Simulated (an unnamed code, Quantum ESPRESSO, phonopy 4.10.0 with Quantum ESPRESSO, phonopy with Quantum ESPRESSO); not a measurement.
## ScH3 (Pm-3m): what a setting does to phonons from forces: from forces to phonons, shift 0.02 Å

phonopy 4.10.0 with Quantum ESPRESSO 7.5; DFT LDA, plane waves, GBRV ultrasoft pseudopotentials.

The structure was built from a prototype and need not be the compound's stable phase.

Symmetry: Pm-3m, No. 221, cubic system. The conventional cell has a = 3.821 Å, b = 3.821 Å, c = 3.821 Å, α = 90.00°, β = 90.00°, γ = 90.00°. Nearest to Sc lie 6 H at 1.91 Å. Nearest to H lie 2 Sc at 1.91 Å. Farther neighbours are not listed.

Worked out from the results:

```
highest optical zone-centre mode (no LO-TO term) : 1622 cm⁻¹
lowest optical zone-centre mode                  : -348.2 cm⁻¹
```

No LO-TO term; unit eigenvectors of the mass-weighted matrix. Modes at Γ, with each element's share of the kinetic energy (negative means imaginary):

```
mode  frequency (cm⁻¹)  symmetry  Sc %  H %
   1            -348.2       T2u     0  100
   2            -348.2       T2u     0  100
   3            -348.2       T2u     0  100
   4            -320.4       T1u     4   96
   5            -320.4       T1u     4   96
   6            -320.4       T1u     4   96
   7               0.0       T1u    94    6
   8               0.0       T1u    94    6
   9               0.0       T1u    94    6
  10            1622.5       T1u     2   98
  11            1622.5       T1u     2   98
  12            1622.5       T1u     2   98
```

Displacements in mode 1 (-348.2 cm⁻¹), the largest set to 1:
```
Sc1  0.00  0.00  0.00
H2   0.00  0.19 -0.20
H3   1.00  0.00  0.20
H4  -1.00 -0.19  0.00
```

Displacements in mode 10 (1622.5 cm⁻¹), the largest set to 1:
```
Sc1 -0.02  0.00  0.00
H2   1.00  0.00  0.00
H3   0.00  0.00  0.00
H4   0.00  0.00  0.00
```

The lowest optical mode at Γ is imaginary, 348i cm⁻¹.

Q: Write an input that reproduces this.

The system, level and task follow from the heading and the kind of results. Meshes, cutoffs and thresholds can't be read from the results; these are the ones that the run used.

Contents of phonons.py:

```python
import numpy as np
import phonopy

ph = phonopy.load('phonopy_disp.yaml', produce_fc=False, is_nac=False)
f = np.load('forces.npy')
ph.forces = f - f.mean(axis=1, keepdims=True)
ph.produce_force_constants()
ph.symmetrize_force_constants()
ph.run_qpoints([[0, 0, 0]])
print('THz', np.round(ph.qpoints.frequencies[0], 3))
ph.set_irreps([0, 0, 0], degeneracy_tolerance=0.05)
ph.show_irreps()
```

Started as:

```bash
$ python phonons.py
```

Cost of the run (Quantum ESPRESSO, forces on displaced supercells, LDA, ScH3, 4 atoms, k-mesh 6×6×6, supercell 1×1×1): 20 s of wall time on 2 threads of Arm Neoverse V1, shared host.

[Host names and launcher messages were left out of these logs when they were recorded.]

[Logs are printed without paths, hosts, clocks, repeated set-up lines and the standing remarks that a program may print on its own settings, such as how far it seeks lower states.]

[Hosts, paths, dates, database ids (printed as entryN), source tags and the programs' standing remarks are cut or masked in the printed files.]
